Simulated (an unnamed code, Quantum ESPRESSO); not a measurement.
Computed results, one entry a study.

```xyz
4
Lattice="2.703 0.000 0.000 0.000 2.703 0.000 0.000 0.000 3.822" Properties=species:S:1:pos:R:3 pbc="T T T" subject="Complex bands of LiH, rock salt type, lattice constant set to 3.822 Å" method="plane-wave DFT, LDA, GBRV ultrasoft pseudopotentials (and 2 further levels or steps)" program="Quantum ESPRESSO 7.5 and the unnamed code" settings_of_one_run="cutoff 40 Ry, fixed occupations, nbnd 8, SCF threshold 1.00e-9 Ry, gbrv-lda-1.5 potentials, 8×8×6 k-mesh, mpi ranks 2, pools 2, omp threads 1" notes="A semilocal gap is too small, often by a third to a half and by more in narrow-gap crystals, so real barriers decay faster." gap_on_the_scf_mesh="2.46 eV" smallest_kappa_at_mid_gap_among_the_four_k_points_at_the_zone_centre="0.127 Å⁻¹" peak_of_the_smallest_kappa_in_the_stop_band_at_the_zone_centre="0.127 Å⁻¹" peak_of_the_smallest_kappa_in_the_stop_band_at_1_over_2_1_over_2="0.613 Å⁻¹" peak_of_the_smallest_kappa_in_the_stop_band_at_1_over_4_0="0.270 Å⁻¹" energy_of_the_peak_at_the_zone_centre_over_the_highest_filled_level="1.20 eV" peak_at_the_zone_centre_by_dft="0.127 Å⁻¹"
Li    0.000    0.000    0.000
H     1.351    1.351    0.000
Li    1.351    1.351    1.911
H     0.000    0.000    1.911
```

Wall times in the study that this comes from, which may hold more runs than are used here (LDA, LiH, 4 atoms), on shared hosts:

| program | run | k-mesh | cutoff | hardware | wall time |
| --- | --- | --- | --- | --- | --- |
| unnamed code | SCF and transmission | 8×8×6 | 420 eV | 2 threads of Intel Xeon 6975P-C (Granite Rapids) | 1.3 s |

Each time is that of one step. Some steps read the files of earlier runs, which need not all be listed here.

[Logs are printed without paths, hosts, clocks, repeated set-up lines and the standing remarks that a program may print on its own settings, such as how far it seeks lower states.]

[Hosts, paths, dates, database ids (printed as entryN), source tags and the programs' standing remarks are cut or masked in the printed files.]

[Maps of the electrostatic potential energy from the unnamed code leave out the sawtooth potential of an applied field or a dipole correction, so their vacuum need not be flat; planar profiles and work functions include it.]
